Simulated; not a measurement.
# The 3-layer 2H-WSSe (2H stacking) under a gate

Aim: charge, voltage and capacitance of the 3-layer 2H-WSSe (2H stacking) in a field-effect set-up.

Main program and level: unnamed code; plane-wave DFT, PBE-D3(BJ), built-in PAW.

## Step 1: The starting structure

The cell holds 9 atoms: 3 Se, 3 W and 3 S. Cell: a = 3.250 Å, b = 3.250 Å, c = 64.814 Å, α = 90.0°, β = 90.0°, γ = 120.0°. Regions: layer 1: 2H-WSSe, 3 atoms (1 Se, 1 W and 1 S); layer 2: 2H-WSSe, 3 atoms (1 Se, 1 W and 1 S); layer 3: 2H-WSSe, 3 atoms (1 Se, 1 W and 1 S). Vacuum lies along c.

## Step 2: Relaxation

The starting cell is a guess, so the in-plane lattice and the atoms are relaxed first, with the slab cut off from its images along the normal.

File input.yaml:

```yaml
crystal:
  lattice:
    - [3.25, 0.0, 0.0]
    - [-1.625, 2.8145825623, 0.0]
    - [0.0, 0.0, 64.8144384241]
  atoms:
    - { symbol: Se, position: [0.3333333333, 0.6666666667, 0.3695164316] }
    - { symbol: W, position: [0.0, 0.0, 0.3989962817] }
    - { symbol: S, position: [0.3333333333, 0.6666666667, 0.4251338664] }
    - { symbol: Se, position: [0.0, 0.0, 0.4721912825] }
    - { symbol: W, position: [0.3333333333, 0.6666666667, 0.5016711327] }
    - { symbol: S, position: [0.0, 0.0, 0.5278087175] }
    - { symbol: Se, position: [0.3333333333, 0.6666666667, 0.5748661336] }
    - { symbol: W, position: [0.0, 0.0, 0.6043459838] }
    - { symbol: S, position: [0.3333333333, 0.6666666667, 0.6304835684] }
  periodic: [true, true, false]
kpoints:
  mp_grid: { grid: [12, 12, 1] }
hamiltonian:
  xc: pbe
  dispersion: d3bj
scf:
  occupations: { method: fermi_dirac, width: 0.05 }
  convergence: { dr2_threshold: 1.0e-09 }
relax:
  f_tol: 0.004
  max_steps: 90
  cell: {}
output:
  write_potential: true
  write_density: true
  volumetric_format: npy
```

Launch:

```bash
$ dft run input.yaml --threads 4 --pin off --max-ram 12288MiB --backend cpu --events-out ev --progress --plain --runs-dir out
```

Numbers of over 12 decimals in the logs are rounded to 6 here.

What it wrote:

```text
Warning: relax.cell: scf.convergence.dr2_threshold = 1e-9 eV is looser than the 1.24242981406e-10 eV advised for a relaxation that steers and ends on the stress (1e-10 eV for each atom of the cell: 9, times the square of relax.cell.stress_2d_tol = 0.05 N/m over 26.9 Å (the atoms' height at the walk's start and 5 Å past either face), 1.858e-2 GPa, over a crystal's default 0.05). What an SCF threshold leaves in a stress goes as its square root, and in the free energy as the threshold itself, and one threshold admits the most on a small cell: [figures from the program's tests cut] Set scf.convergence.dr2_threshold to 1.24242981406e-10 eV or tighter. [rest of the remark cut]
Engine: dft, aarch64-unknown-linux-gnu
Pseudopotentials: kind: paw
Pseudopotential: Se, paw, valence charge 16, recommended cutoff 420 eV (normal), Se.paw
Pseudopotential: W, paw, valence charge 14, recommended cutoff 420 eV (normal), W.paw
Pseudopotential: S, paw, valence charge 6, recommended cutoff 420 eV (normal), S.paw
Functional definition: PBE
  parameter kappa = 0.804
  parameter beta = 0.066725
  exchange = pbe_x(kappa = kappa, mu = beta*pi^2/3)
  correlation = pbe_c(beta = beta)
Crystal: 9 atoms, lattice volume = 592.883 Å³
Basis set: ecut = 420 eV, 11809 PW (Γ), exchange–correlation on 48×48×900 points (8 copies of the dense FFT grid, shifted against one another)
Bands: 65, of which v1, the nominal top of the filled ones, is band 54 counted from 1 (53 counted from 0)
Symmetry: 6 space group operations
Space group: P3m1 (ITA 156), of the structure as read, at distance tolerance 8.4e-5 Å
k-points: 19 of 144 (time reversal used)
Non-local potential: Se, projectors of the file, l = 0: 2, l = 1: 2, l = 2: 3, l = 3: 1
Non-local potential: W, projectors of the file, l = 0: 3, l = 1: 2, l = 2: 2, l = 3: 1
Non-local potential: S, projectors of the file, l = 0: 2, l = 1: 2, l = 2: 2
PAW form: soft (Blöchl's): semilocal exchange-correlation on the pseudo side does not see the compensation charge
PAW one-centre angular grid: Se, 590 points (default); XC on 64 Gauss nodes
PAW one-centre angular grid: W, 590 points (default); XC on 64 Gauss nodes
PAW one-centre angular grid: S, 110 points (default); XC on 64 Gauss nodes
Initial density: superposition of atomic densities (neutral atoms: chi_scale 0, normalization atom), corrected by the library's trained network
Initial wavefunctions: pseudopotential atomic-orbital guess
Functional: x = pbe(κ = 0.804, μ = 0.219515), c = pbe(β = 0.066725)
SCF iter   1: F=—  HF=-50275.962342 eV  |F-HF|=—  |Δ(HF+E_count)|=         —  Δρ=3.30e-3  dr2=2.61e-1  ethr=1.77e-3  ⟨swp⟩=11.1  Hψ=6530  notcnv=0
preconditioner: auto → Resta (q_TF=auto, 2.054 Å⁻¹)  ε∞=3.1  [insulator: Δε(μ)=0.520 eV  Ē_g=7.659 eV  σ=0.050 eV  W_gap=0.99  n_scr=42 (ndim 8)  ℏωp=11.2 eV  f_vac=0.684  D(μ)=0.01/eV (n_scr^D=0)  ε∞_Penn≈3.1  vacuum switching on, ρ_ref=4.3e-3 e/Å³]
SCF iter   2: F=—  HF=-50275.984699 eV  |F-HF|=—  |Δ(HF+E_count)|=   2.24e-2  Δρ=3.02e-3  dr2=5.35e-1  ethr=2.42e-4  ⟨swp⟩=4.2  Hψ=2421  notcnv=0  defer=57
SCF iter   3: F=—  HF=-50275.950114 eV  |F-HF|=—  |Δ(HF+E_count)|=   3.46e-2  Δρ=1.49e-3  dr2=1.21e-2  ethr=2.42e-4  ⟨swp⟩=3.9  Hψ=2249  notcnv=0  defer=49
SCF iter   4: F=—  HF=-50275.955428 eV  |F-HF|=—  |Δ(HF+E_count)|=   5.31e-3  Δρ=7.20e-4  dr2=2.19e-2  ethr=1.12e-5  ⟨swp⟩=3.5  Hψ=2686  notcnv=0  defer=34
SCF iter   5: F=—  HF=-50275.955654 eV  |F-HF|=—  |Δ(HF+E_count)|=   2.26e-4  Δρ=3.41e-4  dr2=3.52e-2  ethr=1.12e-5  ⟨swp⟩=2.6  Hψ=1606  notcnv=0  defer=34
SCF iter   6: F=—  HF=-50275.955139 eV  |F-HF|=—  |Δ(HF+E_count)|=   5.16e-4  Δρ=2.54e-4  dr2=5.20e-3  ethr=1.12e-5  ⟨swp⟩=2.7  Hψ=1622  notcnv=0  defer=33
SCF iter   7: F=—  HF=-50275.955102 eV  |F-HF|=—  |Δ(HF+E_count)|=   3.66e-5  Δρ=1.48e-4  dr2=4.01e-3  ethr=4.81e-6  ⟨swp⟩=1.9  Hψ=1646  notcnv=0  defer=30
SCF iter   8: F=—  HF=-50275.954956 eV  |F-HF|=—  |Δ(HF+E_count)|=   1.46e-4  Δρ=5.85e-5  dr2=1.09e-3  ethr=3.72e-6  ⟨swp⟩=1.6  Hψ=1270  notcnv=0  defer=30
SCF iter   9: F=—  HF=-50275.954907 eV  |F-HF|=—  |Δ(HF+E_count)|=   4.93e-5  Δρ=3.01e-5  dr2=7.14e-6  ethr=1.01e-6  ⟨swp⟩=2.1  Hψ=1451  notcnv=0  defer=30
SCF iter  10: F=—  HF=-50275.954675 eV  |F-HF|=—  |Δ(HF+E_count)|=   2.31e-4  Δρ=1.94e-5  dr2=6.85e-5  ethr=6.61e-9  ⟨swp⟩=3.5  Hψ=2759  notcnv=0  defer=30
SCF iter  11: F=—  HF=-50275.954673 eV  |F-HF|=—  |Δ(HF+E_count)|=   2.04e-6  Δρ=1.52e-5  dr2=9.70e-6  ethr=6.61e-9  ⟨swp⟩=2.9  Hψ=1961  notcnv=0  defer=30
SCF iter  12: F=—  HF=-50275.954673 eV  |F-HF|=—  |Δ(HF+E_count)|=   5.82e-7  Δρ=4.20e-6  dr2=8.99e-7  ethr=6.61e-9  ⟨swp⟩=2.6  Hψ=1680  notcnv=0  defer=30
SCF iter  13: F=—  HF=-50275.954673 eV  |F-HF|=—  |Δ(HF+E_count)|=   9.43e-8  Δρ=2.16e-6  dr2=1.70e-7  ethr=8.32e-10  ⟨swp⟩=3.1  Hψ=1908  notcnv=0  defer=30
SCF iter  14: F=—  HF=-50275.954673 eV  |F-HF|=—  |Δ(HF+E_count)|=   2.19e-8  Δρ=1.11e-6  dr2=7.37e-8  ethr=1.58e-10  ⟨swp⟩=2.8  Hψ=1728  notcnv=0  defer=30
SCF iter  15: F=—  HF=-50275.954673 eV  |F-HF|=—  |Δ(HF+E_count)|=   1.13e-8  Δρ=7.12e-7  dr2=1.60e-8  ethr=6.83e-11  ⟨swp⟩=2.6  Hψ=1640  notcnv=0  defer=30
SCF iter  16: F=—  HF=-50275.954673 eV  |F-HF|=—  |Δ(HF+E_count)|=   5.40e-9  Δρ=4.10e-7  dr2=6.13e-9  ethr=1.48e-11  ⟨swp⟩=2.2  Hψ=1802  notcnv=0  defer=30
SCF iter  17: F=—  HF=-50275.954673 eV  |F-HF|=—  |Δ(HF+E_count)|=   1.31e-9  Δρ=2.26e-7  dr2=1.16e-9  ethr=5.68e-12  ⟨swp⟩=2.8  Hψ=1740  notcnv=0  defer=30
SCF iter  18: F=-50275.954673 eV  HF=-50275.954673 eV  |F-HF|=2.33e-10  |Δ(HF+E_count)|=   1.16e-9  Δρ=8.44e-8  dr2=1.02e-10  ethr=1.00e-12  ⟨swp⟩=11.6  Hψ=8767  notcnv=0
SCF 1 converged in 18 iterations: F = -50275.954673 eV  dr2 = 1.02e-10
  greatest PAW one-centre occupation: 1.000 electrons in one spin orbital (limit 2), on the Se atom at site 6 (counted from 0), in its partial waves of l = 2
relax step   1: F+E_penalty+E_count = -50275.95467271 eV  Δ(F+E_penalty+E_count) = +0.000e0 eV  max|allowed force component| = 2.695e0 eV/Å  Δτ_max = 0.0000 Å  P = -20.223 N/m  Ω = 592.883 Å³  fix = [c, alpha, beta]  reactions: c -0.000 N/m  (18 SCF iters, accepted)
Crystal: 9 atoms, lattice volume = 582.062 Å³
Basis set: ecut = 420 eV, 11569 PW (Γ), exchange–correlation on 48×48×900 points (8 copies of the dense FFT grid, shifted against one another)
Initial density: handed on by an earlier stage of this run
Initial wavefunctions: those handed on with the density
iter 1 solved again at ethr=7.28e-4 eV; its pass at ethr=3.10e-3 eV (dr2=7.86e-1 eV) is discarded
[...]
SCF 3 converged in 18 iterations: F = -50277.548087 eV  dr2 = 8.22e-11
relax step   3: F+E_penalty+E_count = -50277.54808723 eV  Δ(F+E_penalty+E_count) = -8.232e-2 eV  max|allowed force component| = 1.102e-1 eV/Å  Δτ_max = 0.1941 Å  P = -0.277 N/m  Ω = 579.853 Å³  energy of the carried Pulay correction = +5.713e-4 eV  fix = [c, alpha, beta]  reactions: c -0.000 N/m  (18 SCF iters, accepted)
[...]
relax step   4: F+E_penalty+E_count = -50277.57393341 eV  Δ(F+E_penalty+E_count) = -2.585e-2 eV  max|allowed force component| = 7.897e-2 eV/Å  Δτ_max = 0.1920 Å  P = +0.259 N/m  Ω = 580.173 Å³  energy of the carried Pulay correction = +5.571e-4 eV  fix = [c, alpha, beta]  reactions: c +0.000 N/m  (18 SCF iters, accepted)
[...]
relax step   5: F+E_penalty+E_count = -50277.57542685 eV  Δ(F+E_penalty+E_count) = -1.493e-3 eV  max|allowed force component| = 2.355e-2 eV/Å  Δτ_max = 0.0842 Å  P = -0.165 N/m  Ω = 581.266 Å³  energy of the carried Pulay correction = +5.087e-4 eV  fix = [c, alpha, beta]  reactions: c -0.000 N/m  (16 SCF iters, accepted)
[...]
relax step   6: F+E_penalty+E_count = -50277.57563171 eV  Δ(F+E_penalty+E_count) = -2.049e-4 eV  max|allowed force component| = 5.415e-2 eV/Å  Δτ_max = 0.0317 Å  P = +0.197 N/m  Ω = 581.083 Å³  energy of the carried Pulay correction = +5.168e-4 eV  fix = [c, alpha, beta]  reactions: c +0.000 N/m  (15 SCF iters, accepted)
[...]
relax step   7: F+E_penalty+E_count = -50277.57591539 eV  Δ(F+E_penalty+E_count) = -2.837e-4 eV  max|allowed force component| = 3.061e-3 eV/Å  Δτ_max = 0.0038 Å  P = +0.016 N/m  Ω = 580.893 Å³  energy of the carried Pulay correction = +5.252e-4 eV  fix = [c, alpha, beta]  reactions: c +0.000 N/m  (12 SCF iters, accepted)
Initial wavefunctions: pseudopotential atomic-orbital guess (no wavefunctions were taken with the density)
iter 1 solved again at ethr=1.87e-7 eV; its pass at ethr=3.10e-3 eV (dr2=2.02e-4 eV) is discarded
SCF iter   1: F=—  HF=-50277.575496 eV  |F-HF|=—  |Δ(HF+E_count)|=         —  Δρ=1.80e-5  dr2=2.72e-7  ethr=1.87e-7  ⟨swp⟩=6.9  Hψ=13169  notcnv=0
preconditioner: auto → LDOS  [insulator: Δε(μ)=0.386 eV  Ē_g=8.422 eV  σ=0.050 eV  W_gap=0.95  n_scr=42 (ndim 8)  ℏωp=11.3 eV  f_vac=0.703  D(μ)=0.04/eV (n_scr^D=2)  ε∞_Penn≈2.8  β→1.0]
SCF iter   2: F=—  HF=-50277.575298 eV  |F-HF|=—  |Δ(HF+E_count)|=   1.98e-4  Δρ=2.08e-6  dr2=2.90e-8  ethr=2.52e-10  ⟨swp⟩=4.9  Hψ=3930  notcnv=0
SCF iter   3: F=—  HF=-50277.575298 eV  |F-HF|=—  |Δ(HF+E_count)|=   9.92e-9  Δρ=1.46e-6  dr2=5.70e-8  ethr=2.68e-11  ⟨swp⟩=3.3  Hψ=2826  notcnv=0
SCF iter   4: F=—  HF=-50277.575298 eV  |F-HF|=—  |Δ(HF+E_count)|=   5.80e-9  Δρ=9.75e-7  dr2=1.84e-8  ethr=2.68e-11  ⟨swp⟩=3.0  Hψ=2294  notcnv=0
SCF iter   5: F=—  HF=-50277.575298 eV  |F-HF|=—  |Δ(HF+E_count)|=   2.52e-9  Δρ=3.30e-7  dr2=1.63e-9  ethr=1.70e-11  ⟨swp⟩=2.6  Hψ=2090  notcnv=0
SCF iter   6: F=-50277.575298 eV  HF=-50277.575298 eV  |F-HF|=9.46e-11  |Δ(HF+E_count)|=   1.32e-9  Δρ=1.20e-7  dr2=3.85e-10  ethr=1.00e-12  ⟨swp⟩=17.9  Hψ=10832  notcnv=0
SCF 8 converged in 6 iterations: F = -50277.575298 eV  dr2 = 3.85e-10
relax step   8: F+E_penalty+E_count = -50277.57529824 eV  Δ(F+E_penalty+E_count) = +6.171e-4 eV  max|allowed force component| = 2.983e-3 eV/Å  Δτ_max = 0.0000 Å  P = +0.024 N/m  Ω = 580.893 Å³  fix = [c, alpha, beta]  reactions: c +0.000 N/m  stress off target by 2.39e-2 N/m on what of the cell is left free  SCF on the basis re-selected at this cell (its energy is not comparable with the rows above)  (6 SCF iters)
basis re-selected at this cell: Δ(F+E_penalty+E_count) = +6.171e-4 eV, ΔP = +0.008 N/m vs the last step (what re-selecting the basis moved, of the pressure what is left beyond the Pulay correction that the steps carried, after the strain that the cell walked since its last selection, with what the two solves' SCF thresholds leave and, on support functions, any second-order correction that the steps lacked; it is no m [...]
WARN: The output density's exchange-correlation potential varies sharply where the density is thin. Do not read a vacuum level from v_tot or v_xc, or from such a field of the output density. On a cell that repeats whose density bears no net charge and no dipole along the vacuum's axis use v_es (v_loc + v_h of the components); under efield.dipole_correction with no amplitude use v_es + v_field, which holds any externa [...]
SCF converged after 6 iterations
Free energy (F): -50277.575298 eV
Harris-Foulkes:  -50277.575298 eV  (|F-HF|=9.46e-11)
Internal energy: -50277.574730 eV  (E = F + TS)
E sigma→0 (E₀):  -50277.575014 eV
Entropy (-TS):   -0.000568 eV (-0.063 meV/atom)
Fermi energy:    -4.513851 eV
--- Per-component energies (eV) ---
  E_band       = -3427.373929
  E_kinetic    = 2034.933145
  E_local      = -1205942.823370  (includes V_loc(G=0)·N_el)
  E_nonlocal   = -1699.059316
  E_hartree    = 601596.134021
  E_xc         = -1408.597728
  E_vxc        = -1278.492712  (∫ρ·V_xc dr)
  E_paw        = -33222.813819  (= ΣΔE_a)
  E_vpaw       = 265.801853  (= ΣTr[D̂ρ^β])
  E_aug_tail   = -0.001985  (compensation charges beyond the density's cutoff)
  E_ewald      = 588368.341946
  E_disp       = -3.687623  (pairwise vdW)
  E_smearing   = -0.000568  (= −TS)
  E_closure    = -0.000000  (closes the sum)
  Σ components = -50277.575298   (vs F -50277.575298, Δ=0.00e0)
--- Forces (eV/Å), atoms counted from 1 ---
  atom   1  Se    -0.00000000    -0.00000000     0.00223276
  atom   2  W      0.00000000     0.00000000     0.00049586
  atom   3  S      0.00000000     0.00000000    -0.00185843
  atom   4  Se     0.00000000     0.00000000     0.00208018
  atom   5  W      0.00000000    -0.00000000     0.00039319
  atom   6  S     -0.00000000     0.00000000    -0.00298295
  atom   7  Se     0.00000000    -0.00000000     0.00187361
  atom   8  W      0.00000000     0.00000000    -0.00025313
  atom   9  S      0.00000000     0.00000000    -0.00197671
  max |Σ_I F_I| component: 4.37e-6 eV/Å
--- 2D stress c σ (N/m, compression-positive) ---
        0.023881       0.000000      -0.000000
        0.000000       0.023881      -0.000000
       -0.000000      -0.000000       0.000000
  P = ½ c Tr σ = 0.0239 N/m
--- Band table (eV; the first three rows and the last of 19) ---
  k-point 0: bands = [... 50 lower, -5.9749, -5.7859, -5.2478, -4.6694, -3.0694, -3.0694, -2.8042, -2.8042, ... 7 higher]
  k-point 1: bands = [... 50 lower, -6.1233, -5.7757, -5.3141, -4.8039, -3.2309, -3.1245, -3.0303, -2.7757, ... 7 higher]
  k-point 2: bands = [... 50 lower, -6.3685, -6.1082, -5.6487, -5.1535, -3.7988, -3.2700, -3.2561, -2.8626, ... 7 higher]
  k-point 18: bands = [... 50 lower, -7.1356, -6.0404, -5.4322, -4.7787, -4.1977, -3.5791, -3.1494, -2.9342, ... 7 higher]
  the weakly bound empty levels are not read free of the cell's end (no_gap_told)
--- Relaxed structure (7 steps of the walk, 7 accepted, 1 SCFs on fresh bases) ---
  F+E_penalty+E_count = -50277.57529824 eV   max|allowed force component| = 2.983e-3 eV/Å   (the final SCF, on the basis selected at the relaxed cell)
  cell:  # Å, volume = 580.8929 Å³
    - [3.216969, -2.4448070587268506e-18, 0]
    - [-1.608484, 2.785977, 0]
    - [0, 0, 64.8144384241]
  atoms:
    - { symbol: Se, position: [0.333333, 0.666667, 0.378688] }
    - { symbol: W, position: [-9.178735574740502e-18, -2.1701890401338506e-17, 0.405215] }
    - { symbol: S, position: [0.333333, 0.666667, 0.429007] }
    - { symbol: Se, position: [-4.10208448439821e-18, -2.1701890401338503e-17, 0.474970] }
    - { symbol: W, position: [0.333333, 0.666667, 0.501469] }
    - { symbol: S, position: [3.774180606827973e-18, -2.1701890401338506e-17, 0.525252] }
    - { symbol: Se, position: [0.333333, 0.666667, 0.571189] }
    - { symbol: W, position: [9.806736185249896e-18, -2.1701890401338503e-17, 0.597702] }
    - { symbol: S, position: [0.333333, 0.666667, 0.621521] }
```

It took 4.3 min on 4 threads of Arm Neoverse V1, shared host; peak memory 1.4 GiB; 17 min of CPU time.

The steps of the relaxation:

| step | energy less that of the first step (eV) | largest force component (eV/Å) | volume (Å³) |
| --- | --- | --- | --- |
| 1 | 0.0000 | 2.6954 | 592.88 |
| 2 | -1.5111 | 0.9623 | 582.06 |
| 3 | -1.5934 | 0.1102 | 579.85 |
| 4 | -1.6193 | 0.0790 | 580.17 |
| 5 | -1.6208 | 0.0236 | 581.27 |
| 6 | -1.6210 | 0.0542 | 581.08 |
| 7 | -1.6212 | 0.0031 | 580.89 |
| 8* | -1.6206 | 0.0030 | 580.89 |

Relaxation steps marked * repeat the geometry before them on a plane-wave basis chosen anew for their cell, so energy and pressure can jump there.

Forces are held to the 6 operations that the run works with; a distortion that breaks them can't arise in this run.

| cell as run | before | after | change |
| --- | --- | --- | --- |
| a (Å) | 3.250 | 3.217 | -1.0 % |
| b (Å) | 3.250 | 3.217 | -1.0 % |

The atoms that moved most (Å, along periodic axes as changes of fractional coordinates times the final cell, across vacuum about the mean position):

| atom | dx | dy | dz | length |
| --- | --- | --- | --- | --- |
| Se1 | 0.000 | 0.000 | 0.594 | 0.594 |
| S9 | 0.000 | 0.000 | -0.581 | 0.581 |
| W8 | 0.000 | 0.000 | -0.431 | 0.431 |
| W2 | 0.000 | 0.000 | 0.403 | 0.403 |
| S3 | 0.000 | 0.000 | 0.251 | 0.251 |
| Se7 | 0.000 | 0.000 | -0.238 | 0.238 |
| Se4 | 0.000 | 0.000 | 0.180 | 0.180 |
| S6 | 0.000 | 0.000 | -0.166 | 0.166 |

The relaxed structure:

```cif
data_structure
_symmetry_space_group_name_H-M 'P 1'
_symmetry_Int_Tables_number 1
_cell_length_a 3.2170
_cell_length_b 3.2170
_cell_length_c 64.8144
_cell_angle_alpha 90.000
_cell_angle_beta 90.000
_cell_angle_gamma 120.000
_cell_volume 580.89
loop_
_atom_site_label
_atom_site_type_symbol
_atom_site_fract_x
_atom_site_fract_y
_atom_site_fract_z
_atom_site_occupancy
Se1 Se 0.33333 0.66667 0.37869 1
W2 W 0.00000 0.00000 0.40521 1
S3 S 0.33333 0.66667 0.42901 1
Se4 Se 0.00000 0.00000 0.47497 1
W5 W 0.33333 0.66667 0.50147 1
S6 S 0.00000 0.00000 0.52525 1
Se7 Se 0.33333 0.66667 0.57119 1
W8 W 0.00000 0.00000 0.59770 1
S9 S 0.33333 0.66667 0.62152 1
```

Numbers from this step:

```yaml
energy_at_zero_smearing: -50277.5750 eV
```

The lattice constant a goes from 3.250 to 3.217 Å.

(Continued in part 2 of 3.)

[Logs are printed without paths, hosts, clocks, repeated set-up lines and the standing remarks that a program may print on its own settings, such as how far it seeks lower states.]

[Hosts, paths, dates, database ids (printed as entryN), source tags and the programs' standing remarks are cut or masked in the printed files.]

[Maps of the electrostatic potential energy from the program leave out the sawtooth potential of an applied field or a dipole correction, so their vacuum need not be flat; planar profiles and work functions include it.]
